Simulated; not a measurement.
# Minibands of KF/MgSe superlattices, part 3 of 5

Wanted: band edges and complex bands along the stacking of KF/MgSe. The crystals are KF rock salt(001) and MgSe rock salt(001), on a common net of side 3.833 Å (+0.0 % and -1.6 % against typed lattice constants near PBE's). Layer spacings come from each crystal relaxed along the normal on that net, and the joins take the mean spacing. The stacks are then relaxed. The first steps treat the bulk crystals alone. LDA has lattice constants of its own, so the true strain differs.

LDA DFT, plane waves, PAW files (the session's first sound run).

So far, gap on path (eV): step 3 (band edges, strain 0.0001, crystal KF rock salt(001)) 5.81; step 5 (band edges, strain -0.0162, crystal MgSe rock salt(001)) 1.66.

### 7. Band edges of the superlattice, atomic layers of each crystal 2×2

The band edges of this cell are searched, off the mesh as well. The next step's energy window follows from its gap.

input.yaml reads:

```yaml
crystal:
  lattice:
    - [3.833, 0.0, 0.0]
    - [0.0, 3.833, 0.0]
    - [0.0, 0.0, 10.4509202532]
  atoms:
    - { symbol: F, position: [0.0, 0.0, -0.0253074048] }
    - { symbol: K, position: [0.5, 0.5, 0.0140093814] }
    - { symbol: F, position: [0.5, 0.5, 0.2682732137] }
    - { symbol: K, position: [0.0, 0.0, 0.2289564275] }
    - { symbol: Se, position: [0.0, 0.0, 0.5034661517] }
    - { symbol: Mg, position: [0.5, 0.5, 0.4790304026] }
    - { symbol: Se, position: [0.5, 0.5, 0.7394996572] }
    - { symbol: Mg, position: [0.0, 0.0, 0.7639354063] }
kpoints:
  mp_grid: { grid: [6, 6, 2] }
  band_path: { path: [VBM, CBM], npoints: 24 }
scf:
  occupations: { method: fixed }
  max_iter: 120
hamiltonian:
  xc: lda
output:
  eigenvalues: true
  write_potential: true
  write_density: true
  volumetric_format: npy
  elf: true
```

Started as:

```sh
$ dft run input.yaml --threads 4 --pin off --max-ram 10240MiB --backend cpu --events-out ev --progress --plain --runs-dir out
```

Numbers of over 12 decimals in the logs are rounded to 6 here.

The log of the run:

```text
[...]
Crystal: 8 atoms, lattice volume = 153.544 Å³
Basis set: ecut = 420 eV, 3019 PW (Γ)
Bands: 51, of which v1, the nominal top of the filled ones, is band 42 counted from 1 (41 counted from 0)
Symmetry: 16 space group operations
[...]
k-points: 20 of 72
[...]
SCF iter   1: F=—  HF=-19159.925453 eV  |F-HF|=—  |Δ(HF+E_count)|=         —  Δρ=1.21e-2  dr2=1.58e-1  ethr=1.77e-3  ⟨swp⟩=4.7  Hψ=3344  notcnv=0  defer=124
[...]
SCF iter   8: F=-19159.875594 eV  HF=-19159.875594 eV  |F-HF|=8.80e-10  |Δ(HF+E_count)|=   4.93e-8  Δρ=1.61e-6  dr2=4.89e-9  ethr=1.19e-10  ⟨swp⟩=10.7  Hψ=3982  notcnv=0
SCF 1 converged in 8 iterations: F = -19159.875594 eV  dr2 = 4.89e-9
[...]
SCF converged after 8 iterations
Free energy (F): -19159.875594 eV
[...]
Internal energy: -19159.875594 eV  (E = F + TS)
E sigma→0 (E₀):  -19159.875594 eV
Fermi energy:    6.607518 eV
[...]
--- Band table (eV; the first three rows and the last of 20) ---
  k-point 0: bands = [... 38 lower, 5.4606, 5.6461, 6.5764, 6.5764, 8.2637, 9.9866, 10.0634, 10.4284, ... 5 higher]
  k-point 1: bands = [... 38 lower, 5.4676, 5.4676, 6.5637, 6.5637, 8.8202, 9.3351, 10.0401, 10.2248, ... 5 higher]
  k-point 2: bands = [... 38 lower, 5.5351, 5.6014, 6.2253, 6.6075, 8.9264, 10.2260, 10.4436, 11.0059, ... 5 higher]
  k-point 19: bands = [... 38 lower, 4.4888, 4.4888, 5.2155, 5.2155, 9.7757, 9.7757, 10.6107, 10.6107, ... 5 higher]
```

Wall time 16 s (4 threads of Arm Neoverse V1, shared host); peak memory 0.59 GiB; 61 s of CPU time.

This step gave:

```
Fermi energy        : 6.608 eV
gap on the k-mesh   : 1.656 eV
gap on path         : 1.640 eV, by band count; negative where bands overlap
edge places on path : 0, 0.4269 1/A along the path
```

Electronic bands along the path, in eV, zero at the Fermi level (highest filled level under fixed occupations); v1 is the highest filled band, c1 the lowest empty one:

| point | v4 | v3 | v2 | v1 | c1 | c2 | c3 | c4 |
| --- | --- | --- | --- | --- | --- | --- | --- | --- |
| VBM | -1.54 | -0.82 | -0.33 | 0.02 | 2.86 | 3.74 | 4.09 | 4.75 |
| halfway | -1.06 | -0.78 | -0.46 | -0.01 | 2.12 | 3.55 | 3.72 | 4.23 |
| CBM | -1.15 | -0.96 | -0.03 | -0.03 | 1.66 | 3.38 | 3.46 | 3.82 |

Electrostatic potential energy in the ca plane at fractional y = 0.000, with atoms of F and K and Se and Mg within 0.2 Å of it. With pseudopotentials it is smooth inside the atoms' cores, unlike the true potential.

Ten even steps from '_' (-42 eV) to '@' (11 eV), each cell a mean:
```
::%%@@%%**::____--##@@@@****####++##@@%%++____..**%%%%::__
%%@@@@@@%%++--==**%%@@@@%%**++++**%%@@@@%%++==**%%@@@@%%**
@@@@@@@@%%%%%%%%%%@@@@@@@@%%%%%%@@@@@@@@@@%%%%%%@@@@@@@@@@
@@@@@@@@@@@@@@@@@@@@@@@@@@@@@@@@@@@@@@@@@@@@@@@@@@@@@@@@@@
@@@@@@@@@@@@@@@@@@@@@@@@@@@@@@@@@@@@@@@@@@@@@@@@@@@@@@@@@@
@@@@@@@@@@@@@@@@@@@@@@@@@@@@@@@@@@@@@@@@@@@@@@@@@@@@@@@@@@
@@@@@@@@@@%%%%%%@@@@@@@@@@@@@@@@@@@@@@@@@@@@@@@@@@@@@@@@@@
@@@@@@@@%%##****##@@@@@@@@##****%%@@@@@@%%######%%@@@@@@@@
++@@@@@@##--....==%%@@@@##++****++%%@@%%**::..--##%%@@++--
..##@@%%**..____::##@@%%****%%%%**##@@%%==______++%%##..__
```
Columns run along c (10.5 Å; values clipped at the 3rd and 97th percentile), rows up along a (3.8 Å). Atoms in or near the plane, at fractional coordinates: F at (0.97, 0.00), K at (0.23, 0.00), Se at (0.50, 0.00), Mg at (0.76, 0.00).

Valence density in the ca plane at fractional y = 0.000, with atoms of F and K and Se and Mg within 0.2 Å of it. It is the smooth field of the valence electrons, not physical close to the nuclei.

Values in e/Å³, 6 rows by 16 columns, each cell a mean:
```
 2  0  1  3  2  0  0  5 10  1  0  2  8  1  1  5
 0  0  0  0  0  0  0  0  1  0  0  0  0  0  0  0
 0  0  0  0  0  0  0  0  0  0  0  0  0  0  0  0
 0  0  0  0  0  0  0  0  0  0  0  0  0  0  0  0
 0  0  0  1  1  0  0  1  1  0  0  0  0  0  0  1
 3  0  1  4  3  0  0  8 17  1  0  3 15  1  1  7
```
Columns run along c (10.5 Å), rows up along a (3.8 Å). Atoms in or near the plane, at fractional coordinates: F at (0.97, 0.00), K at (0.23, 0.00), Se at (0.50, 0.00), Mg at (0.76, 0.00).

ELF in the ca plane at fractional y = 0.000, with atoms of F and K and Se and Mg within 0.2 Å of it. It is the smooth field of the valence electrons, not physical close to the nuclei.

Ten even steps from '_' (0.00) to '@' (0.87), each cell a mean:
```
%%%%::..%%@@%%@@@@**..**%%##--==%%@@%%::..==--==..::%%%%##
%%**..__++@@@@@@%%--..**%%@@%%%%@@%%**::__..::..__..++%%@@
==::____::++##**--__..++%%%%%%%%##++::..____________..==++
______________________::==++++++--..______........________
________________________........__________........________
______________________..::----::..________........________
::..______::--::..____==**######**--..____......______..::
##==..__==%%@@@@**....**%%@@@@%%%%##==..__________..--**##
@@##::..##@@@@@@@@==..**%%%%**##%%@@##::..--==--__::##@@@@
%%%%--..%%@@##%%@@**..**%%**::::%%@@%%::::==::==..--%%%%++
```
Columns run along c (10.5 Å), rows up along a (3.8 Å). Atoms in or near the plane, at fractional coordinates: F at (0.97, 0.00), K at (0.23, 0.00), Se at (0.50, 0.00), Mg at (0.76, 0.00).

The searched edges give 1.64 eV, against 1.66 eV on the mesh.

### 8. Minibands and complex bands along the stacking, atomic layers of each crystal 2×2, gap between the searched band edges 1.63992 eV

This step: LDA DFT, plane waves, PAW files; complex bands by layer matching along the plane's normal.

The whole cell is now the period, so open channels are minibands and Im kz is the decay through the stack.

input.yaml, as its differences from that of step 7:

```diff
@@ -16,3 +16,2 @@
   mp_grid: { grid: [6, 6, 2] }
-  band_path: { path: [VBM, CBM], npoints: 24 }
 scf:
@@ -24,5 +23,6 @@
   eigenvalues: true
-  write_potential: true
-  write_density: true
-  volumetric_format: npy
-  elf: true
+  transmission:
+    leads: [[0, 0]]
+    kpoints: [[0.0, 0.0], [0.0, 0.2604]]
+    e_range: [-1.5, 3.14]
+    de: 0.07
```

The log of the run:

```text
[...]
Crystal: 8 atoms, lattice volume = 153.544 Å³
Basis set: ecut = 420 eV, 3019 PW (Γ)
Bands: 51, of which v1, the nominal top of the filled ones, is band 42 counted from 1 (41 counted from 0)
Symmetry: 16 space group operations
[...]
k-points: 20 of 72
[...]
SCF iter   1: F=—  HF=-19159.925453 eV  |F-HF|=—  |Δ(HF+E_count)|=         —  Δρ=1.21e-2  dr2=1.58e-1  ethr=1.77e-3  ⟨swp⟩=4.7  Hψ=3344  notcnv=0  defer=124
[...]
SCF iter   8: F=-19159.875594 eV  HF=-19159.875594 eV  |F-HF|=8.80e-10  |Δ(HF+E_count)|=   4.93e-8  Δρ=1.61e-6  dr2=4.89e-9  ethr=1.19e-10  ⟨swp⟩=10.7  Hψ=3982  notcnv=0
SCF 1 converged in 8 iterations: F = -19159.875594 eV  dr2 = 4.89e-9
[...]
transmission: 17 of 34 steps passed
transmission: 34 of 34 steps passed
SCF converged after 8 iterations
Free energy (F): -19159.875594 eV
[...]
Internal energy: -19159.875594 eV  (E = F + TS)
E sigma→0 (E₀):  -19159.875594 eV
Fermi energy:    6.607518 eV
[...]
--- Band table (eV; the first three rows and the last of 20) ---
  k-point 0: bands = [... 38 lower, 5.4606, 5.6461, 6.5764, 6.5764, 8.2637, 9.9866, 10.0634, 10.4284, ... 5 higher]
  k-point 1: bands = [... 38 lower, 5.4676, 5.4676, 6.5637, 6.5637, 8.8202, 9.3351, 10.0401, 10.2248, ... 5 higher]
  k-point 2: bands = [... 38 lower, 5.5351, 5.6014, 6.2253, 6.6075, 8.9264, 10.2260, 10.4436, 11.0059, ... 5 higher]
  k-point 19: bands = [... 38 lower, 4.4888, 4.4888, 5.2155, 5.2155, 9.7757, 9.7757, 10.6107, 10.6107, ... 5 higher]
--- Transmission ---
  basis      : 137 plane waves across, 17 finite elements along
  points     : 2, as listed
  energies   : 67 from -1.500000 to 3.120000 eV about the Fermi level, 0.070000 eV apart; the leads are filled to 0.828076 eV, and channels, transmission and decay are at 0.810000 eV
  crystal 0  : F2K2Mg2Se2, at the sites [0, 0], period 10.4509 Å: whole cells are its period
    offset         : up to 0.0000 Å between an atom of the period and one for which it stands
    channels       : 0.000000e0 a spin
    conductance    : none, the energies end too early or step too widely for 300 K: set another output.transmission.e_range or a lower de, or, where they end at an eighth of basis.ecutwfc, a higher one
    slowest decay  : 0.2378 /Å at (0.0000, 0.0000)
```

It took 16 s on 4 threads; peak memory 0.66 GiB.

Numbers from this step:

```yaml
decay_constant_at_the_filling_level_zone_centre: 0.2377 Å⁻¹
decay_constant_at_the_filling_level_slowest_listed_point: 0.2378 Å⁻¹
```

Lower lead, k parallel (0, 0); values up to 1.5 1/Å, a degenerate pair printed once or twice; energies at which all values exceed this have no row. The Im kz of the slowest decaying states by energy, zero at the highest filled level on the SCF mesh:

| energy (eV) | decay 1 (Å⁻¹) | decay 2 (Å⁻¹) | decay 3 (Å⁻¹) | decay 4 (Å⁻¹) |
| --- | --- | --- | --- | --- |
| -1.430 | 0.143 | 0.522 | 0.620 | 1.20 |
| -1.220 | 0.371 | 0.612 | 1.18 | 1.49 |
| -1.010 | 0.396 | 0.604 | 1.15 | 1.47 |
| -0.800 | 0.139 | 0.453 | 0.594 | 1.13 |
| -0.590 | 0.193 | 0.458 | 0.584 | 1.10 |
| -0.380 | 0.223 | 0.432 | 0.573 | 1.07 |
| -0.170 | 0.242 | 0.353 | 0.561 | 1.05 |
| -0.030 | 0.0594 | 0.250 | 0.553 | 1.03 |
| 0.180 | 0.256 | 0.410 | 0.540 | 0.998 |
| 0.390 | 0.256 | 0.476 | 0.527 | 0.969 |
| 0.600 | 0.250 | 0.513 | 0.513 | 0.937 |
| 0.810 | 0.238 | 0.500 | 0.538 | 0.905 |
| 1.020 | 0.218 | 0.486 | 0.555 | 0.872 |
| 1.230 | 0.187 | 0.472 | 0.567 | 0.837 |
| 1.370 | 0.158 | 0.462 | 0.573 | 0.812 |
| 1.580 | 0.0852 | 0.448 | 0.579 | 0.774 |
| 1.790 | 0.433 | 0.582 | 0.734 | 1.26 |
| 2.000 | 0.417 | 0.583 | 0.691 | 1.25 |
| 2.210 | 0.399 | 0.582 | 0.644 | 1.23 |
| 2.420 | 0.0580 | 0.379 | 0.579 | 0.593 |
| 2.630 | 0.0448 | 0.356 | 0.536 | 0.575 |
| 2.770 | 0.338 | 0.493 | 0.571 | 1.19 |
| 2.980 | 0.304 | 0.417 | 0.564 | 1.17 |

Lower lead, k parallel (0, 0.2604); values up to 1.5 1/Å, a degenerate pair printed once or twice; energies at which all values exceed this have no row. Table of Im kz of the slowest decaying states by energy, zero at the highest filled level on the SCF mesh:

| energy (eV) | decay 1 (Å⁻¹) | decay 2 (Å⁻¹) | decay 3 (Å⁻¹) | decay 4 (Å⁻¹) |
| --- | --- | --- | --- | --- |
| -1.5000 | 0.388 | 0.674 | 0.887 | 1.33 |
| -1.2200 | 0.182 | 0.404 | 0.593 | 0.868 |
| -1.0100 | 0.220 | 0.410 | 0.497 | 0.852 |
| -0.7300 | 0.224 | 0.375 | 0.410 | 0.830 |
| -0.5200 | 0.178 | 0.403 | 0.452 | 0.814 |
| -0.2400 | 0.212 | 0.372 | 0.431 | 0.790 |
| -0.0300 | 0.278 | 0.348 | 0.772 | 1.29 |
| 0.2500 | 0.383 | 0.460 | 0.748 | 1.26 |
| 0.5300 | 0.403 | 0.541 | 0.722 | 1.24 |
| 0.7400 | 0.413 | 0.575 | 0.702 | 1.22 |
| 1.0200 | 0.419 | 0.605 | 0.675 | 1.20 |
| 1.2300 | 0.420 | 0.621 | 0.654 | 1.17 |
| 1.5100 | 0.417 | 0.625 | 0.634 | 1.12 |
| 1.7200 | 0.410 | 0.603 | 0.641 | 1.09 |
| 2.0000 | 0.395 | 0.572 | 0.646 | 1.04 |
| 2.2800 | 0.370 | 0.541 | 0.647 | 0.995 |
| 2.4900 | 0.341 | 0.518 | 0.645 | 0.957 |
| 2.7700 | 0.258 | 0.486 | 0.640 | 0.903 |
| 2.9800 | 0.240 | 0.268 | 0.462 | 0.635 |

At the listed wavevectors the last open channel is at -0.38 eV and the next at +1.72 eV on the grid, wider than the gap, since narrow bands can fall between grid energies. At +0.81 eV, the grid energy nearest the filling level (the middle of the gap on the SCF mesh), the slowest state at the listed wavevectors decays with κ = 0.238 Å⁻¹, its amplitude falling by e over 4.2 Å.

### 9. Relaxing the interfaces, stack KF 3 / MgSe 1, atomic layers of each crystal 3×1

This step: LDA DFT, plane waves, PAW files.

System of this step: KF (3) / MgSe (1). The cell holds 8 atoms: 3 F, 3 K, 1 Se and 1 Mg. Its edges and angles: a = 3.833 Å, b = 3.833 Å, c = 10.304 Å, α = 90.0°, β = 90.0°, γ = 90.0°. Regions: 0: KF, 6 atoms (3 F and 3 K); 1: MgSe, 2 atoms (1 Se and 1 Mg). The structure's axis is c.

The stack is relaxed at a fixed cell, since the spacings at the joins were only estimated. The total length stays as laid.

input.yaml reads:

```yaml
crystal:
  lattice:
    - [3.833, 0.0, 0.0]
    - [0.0, 3.833, 0.0]
    - [0.0, 0.0, 10.3038927129]
  atoms:
    - { symbol: F, position: [0.0, 0.0, 0.0] }
    - { symbol: K, position: [0.5, 0.5, 0.0] }
    - { symbol: F, position: [0.5, 0.5, 0.2464327186] }
    - { symbol: K, position: [0.0, 0.0, 0.2464327186] }
    - { symbol: F, position: [0.0, 0.0, 0.4928654372] }
    - { symbol: K, position: [0.5, 0.5, 0.4928654372] }
    - { symbol: Se, position: [0.5, 0.5, 0.7464327186] }
    - { symbol: Mg, position: [0.0, 0.0, 0.7464327186] }
kpoints:
  mp_grid: { grid: [6, 6, 2] }
scf:
  occupations: { method: fixed }
  max_iter: 120
hamiltonian:
  xc: lda
output:
  eigenvalues: false
  forces: true
relax:
  f_tol: 0.02
  max_steps: 40
```

The log of the run:

```text
[...]
Crystal: 8 atoms, lattice volume = 151.384 Å³
Basis set: ecut = 420 eV, 2987 PW (Γ)
Bands: 45, of which v1, the nominal top of the filled ones, is band 37 counted from 1 (36 counted from 0)
Symmetry: 16 space group operations
[...]
k-points: 20 of 72
[...]
SCF iter   1: F=—  HF=-14164.244717 eV  |F-HF|=—  |Δ(HF+E_count)|=         —  Δρ=1.40e-2  dr2=2.17e-1  ethr=1.77e-3  ⟨swp⟩=4.7  Hψ=2918  notcnv=0  defer=108
[...]
SCF iter   6: F=-14164.183191 eV  HF=-14164.183190 eV  |F-HF|=1.43e-6  |Δ(HF+E_count)|=   4.43e-6  Δρ=5.50e-5  dr2=4.04e-6  ethr=1.35e-8  ⟨swp⟩=4.0  Hψ=3110  notcnv=0
SCF 1 converged in 6 iterations: F = -14164.183191 eV  dr2 = 4.04e-6
[...]
relax step   1: F+E_penalty+E_count = -14164.18319136 eV  Δ(F+E_penalty+E_count) = +0.000e0 eV  max|allowed force component| = 2.467e0 eV/Å  Δτ_max = 0.0000 Å  (6 SCF iters, dr2 threshold 1.00e-5 eV, accepted)
[...]
SCF iter   7: F=-14164.696020 eV  HF=-14164.696021 eV  |F-HF|=1.38e-6  |Δ(HF+E_count)|=   3.40e-6  Δρ=4.77e-5  dr2=2.26e-6  ethr=2.26e-8  ⟨swp⟩=4.0  Hψ=2450  notcnv=0
SCF 2 converged in 7 iterations: F = -14164.696020 eV  dr2 = 2.26e-6
relax step   2: F+E_penalty+E_count = -14164.69601978 eV  Δ(F+E_penalty+E_count) = -5.128e-1 eV  max|allowed force component| = 1.053e-1 eV/Å  Δτ_max = 0.1949 Å  (7 SCF iters, dr2 threshold 1.00e-4 eV, accepted)
SCF iter   1: F=—  HF=-14164.702286 eV  |F-HF|=—  |Δ(HF+E_count)|=         —  Δρ=2.34e-3  dr2=3.99e-3  ethr=8.02e-5  ⟨swp⟩=3.9  Hψ=1684  notcnv=0  defer=57
[...]
SCF iter   5: F=-14164.700532 eV  HF=-14164.700532 eV  |F-HF|=6.49e-8  |Δ(HF+E_count)|=   3.12e-7  Δρ=1.62e-5  dr2=1.53e-7  ethr=9.37e-10  ⟨swp⟩=4.0  Hψ=2910  notcnv=0
SCF 3 converged in 5 iterations: F = -14164.700532 eV  dr2 = 1.53e-7
relax step   3: F+E_penalty+E_count = -14164.70053215 eV  Δ(F+E_penalty+E_count) = -4.512e-3 eV  max|allowed force component| = 8.384e-2 eV/Å  Δτ_max = 0.0173 Å  (5 SCF iters, dr2 threshold 6.93e-7 eV, accepted)
[...]
relax step   4: F+E_penalty+E_count = -14164.70558606 eV  Δ(F+E_penalty+E_count) = -5.054e-3 eV  max|allowed force component| = 6.048e-3 eV/Å  Δτ_max = 0.0500 Å  (6 SCF iters, dr2 threshold 4.39e-7 eV, accepted)
[...]
SCF iter   2: F=-14164.705586 eV  HF=-14164.705586 eV  |F-HF|=2.96e-9  |Δ(HF+E_count)|=   5.40e-9  Δρ=3.67e-6  dr2=2.83e-8  ethr=1.35e-10  ⟨swp⟩=2.2  Hψ=2850  notcnv=0
SCF 5 converged in 2 iterations: F = -14164.705586 eV  dr2 = 2.83e-8
relax step   5: F+E_penalty+E_count = -14164.70558609 eV  Δ(F+E_penalty+E_count) = -2.810e-8 eV  max|allowed force component| = 6.077e-3 eV/Å  Δτ_max = 0.0000 Å  (2 SCF iters, accepted)
SCF converged after 2 iterations
Free energy (F): -14164.705586 eV
[...]
Internal energy: -14164.705586 eV  (E = F + TS)
E sigma→0 (E₀):  -14164.705586 eV
Fermi energy:    5.307884 eV
[...]
--- Forces (eV/Å), atoms counted from 1 ---
  atom   1  F      0.00000000     0.00000000    -0.00607677
  atom   2  K      0.00000000     0.00000000     0.00082232
  atom   3  F     -0.00000000    -0.00000000     0.00000000
  atom   4  K     -0.00000000    -0.00000000     0.00000000
  atom   5  F      0.00000000     0.00000000     0.00607677
  atom   6  K      0.00000000     0.00000000    -0.00082232
  atom   7  Se    -0.00000000    -0.00000000     0.00000000
  atom   8  Mg    -0.00000000    -0.00000000     0.00000000
  max |Σ_I F_I| component: 1.68e-22 eV/Å
--- Relaxed structure (5 steps of the walk, 5 accepted, 0 SCFs on fresh bases) ---
  F+E_penalty+E_count = -14164.70558609 eV   max|allowed force component| = 6.077e-3 eV/Å
  atoms:
    - { symbol: F, position: [0, 0, -0.013289] }
    - { symbol: K, position: [0.500000, 0.500000, 0.016698] }
    - { symbol: F, position: [0.500000, 0.500000, 0.2464327186] }
    - { symbol: K, position: [0, 0, 0.2464327186] }
    - { symbol: F, position: [0, 0, 0.506155] }
    - { symbol: K, position: [0.500000, 0.500000, 0.476168] }
    - { symbol: Se, position: [0.500000, 0.500000, 0.7464327186] }
    - { symbol: Mg, position: [0, 0, 0.7464327186] }
[...]
```

Run time: 7 s. Hardware: 4 threads; peak memory 0.57 GiB; 26 s of CPU time.

Step by step:

| step | energy less that of the first step (eV) | largest force component (eV/Å) |
| --- | --- | --- |
| 1 | 0.0000 | 2.4670 |
| 2 | -0.5128 | 0.1053 |
| 3 | -0.5173 | 0.0838 |
| 4 | -0.5224 | 0.0060 |
| 5 | -0.5224 | 0.0061 |

The run keeps the 16 symmetry operations that it works with, so distortions that break them were not tested.

The atoms that moved most (Å):

| atom | dx | dy | dz | length |
| --- | --- | --- | --- | --- |
| K6 | 0.000 | 0.000 | -0.172 | 0.172 |
| K2 | 0.000 | 0.000 | 0.172 | 0.172 |
| F1 | 0.000 | 0.000 | -0.137 | 0.137 |
| F5 | 0.000 | 0.000 | 0.137 | 0.137 |

Final coordinates:

```cif
data_structure
_symmetry_space_group_name_H-M 'P 1'
_symmetry_Int_Tables_number 1
_cell_length_a 3.8330
_cell_length_b 3.8330
_cell_length_c 10.3039
_cell_angle_alpha 90.000
_cell_angle_beta 90.000
_cell_angle_gamma 90.000
_cell_volume 151.38
loop_
_atom_site_label
_atom_site_type_symbol
_atom_site_fract_x
_atom_site_fract_y
_atom_site_fract_z
_atom_site_occupancy
F1 F 0.00000 0.00000 0.98671 1
K2 K 0.50000 0.50000 0.01670 1
F3 F 0.50000 0.50000 0.24643 1
K4 K 0.00000 0.00000 0.24643 1
F5 F 0.00000 0.00000 0.50615 1
K6 K 0.50000 0.50000 0.47617 1
Se7 Se 0.50000 0.50000 0.74643 1
Mg8 Mg 0.00000 0.00000 0.74643 1
```

Numbers from this step:

```
free energy  : -14164.7056 eV
Fermi energy : 5.308 eV
```

The largest force component on a free atom ends at 0.0061 eV/Å.

(Part 3 of 5 ends here.)

[Logs are printed without paths, hosts, clocks, repeated set-up lines and the standing remarks that a program may print on its own settings, such as how far it seeks lower states.]

[Hosts, paths, dates, database ids (printed as entryN), source tags and the programs' standing remarks are cut or masked in the printed files.]
